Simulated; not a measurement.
# B on Ag(100): change of the work function, part 2 of 5

Wanted: Δφ(θ) for B/Ag(100), starting from the hollow site.

Plane-wave DFT, PBE, built-in PAW.

So far, work function, upper face (eV): step 2 (the clean slab) 4.20.

### Step 3. The covered slab, k-mesh 5×5×1, coverage 0.25 ML

System of this step: Ag16B (B/Ag(100)). The cell holds 17 atoms: 16 Ag and 1 B. Cell: a = 5.784 Å, b = 5.784 Å, c = 25.264 Å, α = 90.0°, β = 90.0°, γ = 90.0°. Vacuum lies along c.

The clean slab as it ended is repeated in the plane and the adsorbate is set on one face; the cell's size fixes the coverage, and the k-mesh shrinks with it to keep the sampling density about even. Adsorbate and upper layers relax, since the dipole depends on the height.

Input file input.yaml:

```yaml
crystal:
  lattice:
    - [5.7841334702, 0.0, 0.0]
    - [0.0, 5.7841334702, 0.0]
    - [0.0, 0.0, 25.2641139449]
  atoms:
    - { symbol: Ag, position: [0.25, 0.25, 0.3562365187] }
    - { symbol: Ag, position: [0.0, 0.0, 0.4371813721] }
    - { symbol: Ag, position: [0.25, 0.25, 0.5208653162] }
    - { symbol: Ag, position: [0.0, 0.0, 0.60297162] }
    - { symbol: Ag, position: [0.25, 0.75, 0.3562365187] }
    - { symbol: Ag, position: [0.0, 0.5, 0.4371813721] }
    - { symbol: Ag, position: [0.25, 0.75, 0.5208653162] }
    - { symbol: Ag, position: [0.0, 0.5, 0.60297162] }
    - { symbol: Ag, position: [0.75, 0.25, 0.3562365187] }
    - { symbol: Ag, position: [0.5, 0.0, 0.4371813721] }
    - { symbol: Ag, position: [0.75, 0.25, 0.5208653162] }
    - { symbol: Ag, position: [0.5, 0.0, 0.60297162] }
    - { symbol: Ag, position: [0.75, 0.75, 0.3562365187] }
    - { symbol: Ag, position: [0.5, 0.5, 0.4371813721] }
    - { symbol: Ag, position: [0.75, 0.75, 0.5208653162] }
    - { symbol: Ag, position: [0.5, 0.5, 0.60297162] }
    - { symbol: B, position: [0.25, 0.25, 0.6437634813] }
kpoints:
  mp_grid: { grid: [5, 5, 1] }
hamiltonian:
  xc: pbe
scf:
  occupations: { method: fermi_dirac, width: 0.1 }
  convergence: { dr2_threshold: 1.0e-08 }
efield:
  axis: 3
  dipole_correction: true
  ramp_position: 0.97
  ramp_width: 0.06
relax:
  f_tol: 0.02
  max_steps: 60
  constraints: [{ sites: [0, 1, 4, 5, 8, 9, 12, 13] }]
output:
  bader: true
  dos: { projected: true, e_range: [-8, 4] }
  write_potential: true
  write_density: true
  volumetric_format: npy
  elf: true
```

The run is started by

```
dft run input.yaml --threads 4 --pin off --max-ram 12288MiB --backend cpu --events-out ev --progress --plain --runs-dir out
```

Numbers of over 12 decimals in the logs are rounded to 6 here.

The program printed:

```text
[...]
Crystal: 17 atoms, lattice volume = 845.241 Å³
Basis set: ecut = 420 eV, 16601 PW (Γ), exchange–correlation on 80×80×360 points (8 copies of the dense FFT grid, shifted against one another)
Bands: 185, of which v1, the nominal top of the filled ones, is band 154 counted from 1 (153 counted from 0)
Symmetry: 8 space group operations
[...]
k-points: 6 of 25
[...]
SCF iter   1: F=—  HF=-121598.858507 eV  |F-HF|=—  |Δ(HF+E_count)|=         —  Δρ=1.39e-3  dr2=7.79e-2  ethr=1.77e-3  p=-0.129 e·Å  D=-2.77e-2 V/Å  ΔV_dip=0.70 eV  dr2_dipole=9.69e-3  V_vac-E_F(+/−)=4.86/4.16 eV  ⟨swp⟩=7.3  Hψ=4588  notcnv=0  defer=69
[...]
SCF iter  10: F=-121598.875177 eV  HF=-121598.875177 eV  |F-HF|=7.20e-9  |Δ(HF+E_count)|=   4.60e-8  Δρ=4.61e-7  dr2=2.23e-9  ethr=3.26e-12  p=-0.128 e·Å  D=-2.75e-2 V/Å  ΔV_dip=0.69 eV  dr2_dipole=8.16e-11  V_vac-E_F(+/−)=4.97/4.28 eV  ⟨swp⟩=18.8  Hψ=8362  notcnv=0
SCF 1 converged in 10 iterations: F = -121598.875177 eV  dr2 = 2.23e-9
[...]
relax step   1: F+E_penalty+E_count = -121598.87517703 eV  Δ(F+E_penalty+E_count) = +0.000e0 eV  max|allowed force component| = 1.272e0 eV/Å  Δτ_max = 0.0000 Å  (10 SCF iters, accepted)
[...]
SCF iter  10: F=-121599.129707 eV  HF=-121599.129707 eV  |F-HF|=1.35e-8  |Δ(HF+E_count)|=   2.58e-8  Δρ=3.88e-7  dr2=1.60e-9  ethr=3.26e-12  p=-0.116 e·Å  D=-2.48e-2 V/Å  ΔV_dip=0.63 eV  dr2_dipole=1.52e-11  V_vac-E_F(+/−)=4.90/4.27 eV  ⟨swp⟩=8.2  Hψ=6311  notcnv=0
SCF 2 converged in 10 iterations: F = -121599.129707 eV  dr2 = 1.60e-9
relax step   2: F+E_penalty+E_count = -121599.12970730 eV  Δ(F+E_penalty+E_count) = -2.545e-1 eV  max|allowed force component| = 9.459e-1 eV/Å  Δτ_max = 0.1711 Å  (10 SCF iters, accepted)
SCF iter   1: F=—  HF=-121599.302206 eV  |F-HF|=—  |Δ(HF+E_count)|=         —  Δρ=3.09e-3  dr2=1.15e-1  ethr=2.32e-4  p=-0.116 e·Å  D=-2.48e-2 V/Å  ΔV_dip=0.63 eV  dr2_dipole=1.65e-4  V_vac-E_F(+/−)=4.90/4.27 eV  ⟨swp⟩=4.2  Hψ=2466  notcnv=0  defer=106
[...]
SCF iter   9: F=-121599.277469 eV  HF=-121599.277469 eV  |F-HF|=6.19e-8  |Δ(HF+E_count)|=   1.43e-7  Δρ=9.77e-7  dr2=7.15e-9  ethr=3.26e-12  p=-0.105 e·Å  D=-2.24e-2 V/Å  ΔV_dip=0.57 eV  dr2_dipole=4.81e-10  V_vac-E_F(+/−)=4.83/4.26 eV  ⟨swp⟩=14.7  Hψ=7821  notcnv=0
SCF 3 converged in 9 iterations: F = -121599.277469 eV  dr2 = 7.15e-9
relax step   3: F+E_penalty+E_count = -121599.27746904 eV  Δ(F+E_penalty+E_count) = -1.478e-1 eV  max|allowed force component| = 3.990e-1 eV/Å  Δτ_max = 0.1948 Å  (9 SCF iters, accepted)
[...]
relax step   4: F+E_penalty+E_count = -121599.34833745 eV  Δ(F+E_penalty+E_count) = -7.087e-2 eV  max|allowed force component| = 2.335e-1 eV/Å  Δτ_max = 0.1967 Å  (9 SCF iters, accepted)
[...]
relax step   5: F+E_penalty+E_count = -121599.37143952 eV  Δ(F+E_penalty+E_count) = -2.310e-2 eV  max|allowed force component| = 7.860e-2 eV/Å  Δτ_max = 0.1947 Å  (9 SCF iters, accepted)
SCF iter   1: F=—  HF=-121599.373891 eV  |F-HF|=—  |Δ(HF+E_count)|=         —  Δρ=4.20e-4  dr2=1.40e-3  ethr=6.71e-6  p=-0.089 e·Å  D=-1.91e-2 V/Å  ΔV_dip=0.48 eV  dr2_dipole=1.02e-5  V_vac-E_F(+/−)=4.74/4.26 eV  ⟨swp⟩=3.0  Hψ=1984  notcnv=0  defer=108
[...]
SCF iter   7: F=-121599.372986 eV  HF=-121599.372986 eV  |F-HF|=1.32e-8  |Δ(HF+E_count)|=   1.52e-8  Δρ=6.16e-7  dr2=5.65e-9  ethr=3.26e-12  p=-0.088 e·Å  D=-1.89e-2 V/Å  ΔV_dip=0.48 eV  dr2_dipole=9.51e-10  V_vac-E_F(+/−)=4.73/4.26 eV  ⟨swp⟩=10.7  Hψ=8222  notcnv=0
SCF 6 converged in 7 iterations: F = -121599.372986 eV  dr2 = 5.65e-9
relax step   6: F+E_penalty+E_count = -121599.37298558 eV  Δ(F+E_penalty+E_count) = -1.546e-3 eV  max|allowed force component| = 5.644e-3 eV/Å  Δτ_max = 0.0127 Å  (7 SCF iters, accepted)
NSCF: frozen V_eff on 6 k-points
[...]
SCF converged after 7 iterations
Free energy (F): -121599.372986 eV
[...]
Internal energy: -121599.161550 eV  (E = F + TS)
E sigma→0 (E₀):  -121599.267268 eV
Entropy (-TS):   -0.211435 eV (-12.437 meV/atom)
Fermi energy:    2.708465 eV
Dipole field:    D = -0.018958 V/Å  (p = -0.088554 e·Å, saw-weighted, corrected)
Work function:   Φ+ = 4.7350 eV   Φ− = 4.2560 eV
[...]
--- Forces (eV/Å), atoms counted from 1 ---
  atom   1  Ag     0.00000000     0.00000000    -0.08935065
  atom   2  Ag    -0.02901300    -0.02901300     0.10463863
  atom   3  Ag     0.00000000     0.00000000    -0.00410758
  atom   4  Ag    -0.00003404    -0.00003404    -0.00158207
  atom   5  Ag    -0.00000000     0.00000000    -0.09893680
  atom   6  Ag    -0.02901300     0.02901300     0.10463863
  atom   7  Ag    -0.00000000     0.00000000     0.00507904
  atom   8  Ag    -0.00003404     0.00003404    -0.00158207
  atom   9  Ag     0.00000000     0.00000000    -0.09893680
  atom  10  Ag     0.02901300    -0.02901300     0.10463863
  atom  11  Ag    -0.00000000     0.00000000     0.00507904
  atom  12  Ag     0.00003404    -0.00003404    -0.00158207
  atom  13  Ag     0.00000000     0.00000000    -0.13166620
  atom  14  Ag     0.02901300     0.02901300     0.10463863
  atom  15  Ag    -0.00000000     0.00000000    -0.00505710
  atom  16  Ag     0.00003404     0.00003404    -0.00158207
  atom  17  B      0.00000000     0.00000000     0.00564368
  max |Σ_I F_I| component: 2.71e-5 eV/Å
--- Band table (eV; the first three rows and the last of 6) ---
  k-point 0: bands = [... 150 lower, 1.8784, 2.3050, 2.3092, 2.8236, 2.8236, 2.8625, 3.4490, 3.5190, ... 27 higher]
  k-point 1: bands = [... 150 lower, 2.0870, 2.1993, 2.5753, 2.6657, 3.0878, 3.6517, 3.7051, 3.7889, ... 27 higher]
  k-point 2: bands = [... 150 lower, 2.2772, 2.4412, 2.7862, 3.1784, 3.4005, 3.4014, 3.9578, 3.9797, ... 27 higher]
  k-point 5: bands = [... 150 lower, 0.6824, 1.4913, 1.6044, 2.4441, 2.5576, 3.3357, 3.5927, 4.5719, ... 27 higher]
--- Relaxed structure (6 steps of the walk, 6 accepted, 0 SCFs on fresh bases) ---
  F+E_penalty+E_count = -121599.37298558 eV   max|allowed force component| = 5.644e-3 eV/Å
  atoms:
    - { symbol: Ag, position: [0.25, 0.25, 0.356237] }
    - { symbol: Ag, position: [0.0, 0.0, 0.437181] }
    - { symbol: Ag, position: [0.25, 0.25, 0.520799] }
    - { symbol: Ag, position: [-0.010500, -0.010500, 0.606895] }
    - { symbol: Ag, position: [0.25, 0.75, 0.356237] }
    - { symbol: Ag, position: [0.0, 0.5, 0.437181] }
    - { symbol: Ag, position: [0.25, 0.75, 0.520735] }
    - { symbol: Ag, position: [-0.010500, 0.510500, 0.606895] }
    - { symbol: Ag, position: [0.75, 0.25, 0.356237] }
    - { symbol: Ag, position: [0.5, 0.0, 0.437181] }
    - { symbol: Ag, position: [0.75, 0.25, 0.520735] }
    - { symbol: Ag, position: [0.510500, -0.010500, 0.606895] }
    - { symbol: Ag, position: [0.75, 0.75, 0.356237] }
    - { symbol: Ag, position: [0.5, 0.5, 0.437181] }
    - { symbol: Ag, position: [0.75, 0.75, 0.521966] }
    - { symbol: Ag, position: [0.510500, 0.510500, 0.606895] }
    - { symbol: B, position: [0.25, 0.25, 0.613842] }
--- Bader charges: 17 sites ---
  site symbol  charge [e]  shift [e]
     0     Ag     -0.0134     0.0000
     1     Ag      0.0203     0.0000
     2     Ag      0.0211     0.0002
     3     Ag     -0.0187     0.0024
     4     Ag     -0.0208     0.0000
     5     Ag      0.0203     0.0000
     6     Ag      0.0352     0.0000
     7     Ag     -0.0187     0.0024
     8     Ag     -0.0208     0.0000
     9     Ag      0.0203     0.0000
    10     Ag      0.0352     0.0000
    11     Ag     -0.0187     0.0024
    12     Ag     -0.0246     0.0000
    13     Ag      0.0203     0.0000
    14     Ag     -0.0208     0.0000
    15     Ag     -0.0187     0.0024
    16      B      0.0026     0.0099
  estimated error of the sums over rays = 4.6e-4 e
```

Wall time 3 min (4 threads of Arm Neoverse V2, shared host); peak memory 3.4 GiB.

Relaxation path:

```tsv
step	energy less that of the first step (eV)	largest force component (eV/Å)
1	0.0000	1.2719
2	-0.2545	0.9459
3	-0.4023	0.3990
4	-0.4732	0.2335
5	-0.4963	0.0786
6	-0.4978	0.0056
```

Forces are held to the 8 operations that the run works with; a distortion that breaks them can't arise in this run.

The atoms that moved most (Å):

```tsv
atom	dx	dy	dz	length
B17	0.000	0.000	-0.756	0.756
Ag16	0.061	0.061	0.099	0.131
Ag8	-0.061	0.061	0.099	0.131
Ag12	0.061	-0.061	0.099	0.131
Ag4	-0.061	-0.061	0.099	0.131
Ag15	0.000	0.000	0.028	0.028
```

Final coordinates:

```
Ag B
1.0
     5.78413    0.00000    0.00000
     0.00000    5.78413    0.00000
     0.00000    0.00000   25.26411
Ag B
16 1
Direct
  0.25000 0.25000 0.35624
  0.00000 0.00000 0.43718
  0.25000 0.25000 0.52080
  0.98950 0.98950 0.60689
  0.25000 0.75000 0.35624
  0.00000 0.50000 0.43718
  0.25000 0.75000 0.52073
  0.98950 0.51050 0.60689
  0.75000 0.25000 0.35624
  0.50000 0.00000 0.43718
  0.75000 0.25000 0.52073
  0.51050 0.98950 0.60689
  0.75000 0.75000 0.35624
  0.50000 0.50000 0.43718
  0.75000 0.75000 0.52197
  0.51050 0.51050 0.60689
  0.25000 0.25000 0.61384
```

Numbers from this step:

| Item | Value |
| --- | --- |
| energy at zero smearing | -121599.2673 eV |
| work function, upper face | 4.735 eV |
| work function, lower face | 4.256 eV |
| dipole along the normal | -0.08855 e·Å |
| step between the vacuum levels | 0.4790 eV |

Running mean over 2.045 Å of the planar mean; the ramp of the sawtooth is left out. Table of electron's electrostatic potential energy less the Fermi level by z:

```tsv
z (Å)	electron's electrostatic potential energy less the Fermi level (eV)
3.5	4.26
4.0	4.26
4.5	4.26
5.0	4.25
5.5	4.24
6.0	4.21
6.5	4.09
7.0	3.65
7.5	1.96
8.0	-1.24
8.5	-4.28
9.0	-5.66
9.5	-5.91
10.0	-5.97
10.5	-6.00
11.0	-5.96
11.5	-5.72
12.0	-5.51
12.5	-5.59
13.0	-5.82
13.5	-5.67
14.0	-5.42
14.5	-5.93
15.0	-6.74
15.5	-6.60
16.0	-4.46
16.5	-0.503
17.0	2.94
17.5	4.28
18.0	4.61
18.5	4.70
19.0	4.73
19.5	4.73
20.0	4.73
20.5	4.73
21.0	4.73
21.5	4.73
22.0	4.73
```

The density of states has structure finer than the step of the table below, so its rows give means over 0.5 eV, whole bins alone (the curve runs from -8 to 1.98 eV). Peaks (eV: height): -5.14: 103, -5.08: 79.6, -4.90: 91.5, -4.81: 84.9, -4.36: 85.0, -3.13: 97.7, -3.04: 115.

The density of states by energy, zero at the Fermi level; means over each step:

```tsv
energy (eV)	density of states (states/eV a cell)
-7.5	0
-7.0	0.597
-6.5	5.01
-6.0	24.1
-5.5	46.5
-5.0	50.2
-4.5	54.6
-4.0	50.0
-3.5	57.8
-3.0	47.2
-2.5	6.64
-2.0	4.72
-1.5	3.72
-1.0	4.84
-0.5	4.90
0.0	6.45
0.5	4.00
1.0	5.88
1.5	5.23
```

Projected DOS per atom over height of the atomic layer and energy from the Fermi level. Layers: Ag4 Ag4 Ag4 Ag4B from below.

Ten even steps from '_' (0.00 states/eV) to '@' (4.63 states/eV), each cell a mean:
```
________
________
________
________
________
________
________
________
________
________
::::::__
@@@@##--
@@==##**
%%++++##
**####**
++++++++
==%%++==
..====--
______..
________
________
________
```
Columns: height of the atomic layer (Å) from 9 to 15.4; rows upwards: energy from the Fermi level (eV) from -7.96 to 1.95.

ELF in the ca plane at fractional y = 0.250, with atoms of Ag and B within 0.2 Å of it. It is the smooth field of the valence electrons, not physical close to the nuclei.

Ten even steps from '0' (0.00) to '9' (0.81), each cell a mean:
```
11222222221222222211222222110000000000000000
12245432221222345421122111100000000000000000
12468753211222578642111111000000000000000000
12579963211223689752111111000000000000000000
12468753211222578642111111000000000000000000
12245432221222345421122111100000000000000000
11222222221222222211222222110000000000000000
11122222221222222222233333210000000000000000
11233322221222233222457775320000000000000000
12356642211222466532577787521000000000000000
12479863211212589743541267531000000000000000
12479863211212589743541267531000000000000000
12356642211222466532577887521000000000000000
11223322221222233222357775320000000000000000
11122222221222222122233333210000000000000000
```
Columns run along c (16.0 Å, from fractional 0.29 to 0.93 of the cell), rows up along a (5.8 Å). Atoms in or near the plane, at fractional coordinates: Ag at (0.36, 0.25), Ag at (0.52, 0.25), Ag at (0.36, 0.75), Ag at (0.52, 0.75), B at (0.61, 0.25).

Electrostatic potential energy in the ca plane at fractional y = 0.250, with atoms of Ag and B within 0.2 Å of it. With pseudopotentials it is smooth inside the atoms' cores, unlike the true potential.

Values in eV, 8 rows by 16 columns, each cell a mean:
```
  5  -7   0   4   4  -5  -3   5   5   7   7   7   7   7   7   7
  0 -32 -16   5   3 -28 -23   4   6   7   7   7   7   7   7   7
  1 -27 -13   5   4 -23 -19   5   6   7   7   7   7   7   7   7
  5   0   3   4   4   0   1   5   5   7   7   7   7   7   7   7
  5  -6   0   4   4  -5  -3   3   0   6   7   7   7   7   7   7
  0 -32 -16   5   3 -28 -24 -10 -29   4   7   7   7   7   7   7
  1 -27 -13   5   3 -23 -19  -6 -21   5   7   7   7   7   7   7
  5  -1   3   4   4   0   1   4   3   7   7   7   7   7   7   7
```
Columns run along c (16.0 Å, from fractional 0.29 to 0.93 of the cell; values clipped at the 3rd and 97th percentile), rows up along a (5.8 Å). Atoms in or near the plane, at fractional coordinates: Ag at (0.36, 0.25), Ag at (0.52, 0.25), Ag at (0.36, 0.75), Ag at (0.52, 0.75), B at (0.61, 0.25).

Valence density in the ca plane at fractional y = 0.250, with atoms of Ag and B within 0.2 Å of it. It is the smooth field of the valence electrons, not physical close to the nuclei.

Ten steps, logarithmic in the rise over the least value, from '0' (0 e/Å³) to '9' (18 e/Å³), each cell a mean:
```
00112211111111122111111100000000000000000000
01245532111111355421111000000000000000000000
01478863110112689742100000000000000000000000
01589973100013799852100000000000000000000000
01478863110112688741100000000000000000000000
00245532111111355421111000000000000000000000
00112211111111122211111100000000000000000000
00011111111111111111111110000000000000000000
00123321111111234311122211000000000000000000
01367752111112477632223321000000000000000000
01589973110013699852222221000000000000000000
01589973110013699852222221000000000000000000
01367752111112477632223321000000000000000000
00123321111111233211122211000000000000000000
00011111111111111111111110000000000000000000
```
Columns run along c (16.0 Å, from fractional 0.29 to 0.93 of the cell), rows up along a (5.8 Å). Atoms in or near the plane, at fractional coordinates: Ag at (0.36, 0.25), Ag at (0.52, 0.25), Ag at (0.36, 0.75), Ag at (0.52, 0.75), B at (0.61, 0.25).

The relaxation took 6 steps and lowered the energy by 0.50 eV; the largest force on the free atoms ends at 0.0056 eV/Å.

By hand: a sheet of dipoles makes a step −p/(ε₀A) in the electron's potential. With e/ε₀ = 180.95 V·Å, p = -0.08855 e·Å and A = 33.46 Å², that is −180.95 × (-0.08855) / 33.46 = +0.479 eV, and the two vacuum levels of the run differ by +0.479 eV.

The covered face has 4.74 eV, +0.53 eV against the clean one; the bare back face has moved by +0.06 eV, a measure of how thin the slab is. The added atoms end 0.2 Å over the highest substrate atom on average, so this is no overlayer any more.

(Part 2 of 5 ends here.)

[Logs are printed without paths, hosts, clocks, repeated set-up lines and the standing remarks that a program may print on its own settings, such as how far it seeks lower states.]

[Hosts, paths, dates, database ids (printed as entryN), source tags and the programs' standing remarks are cut or masked in the printed files.]

[Maps of the electrostatic potential energy from the program leave out the sawtooth potential of an applied field or a dipole correction, so their vacuum need not be flat; planar profiles and work functions include it.]

[The density of states shown here was stored with 400 of the rows of the run's finer table, so its peaks can read low, often by over a quarter, or be missed, and its means over a window can be off by a tenth or more.]
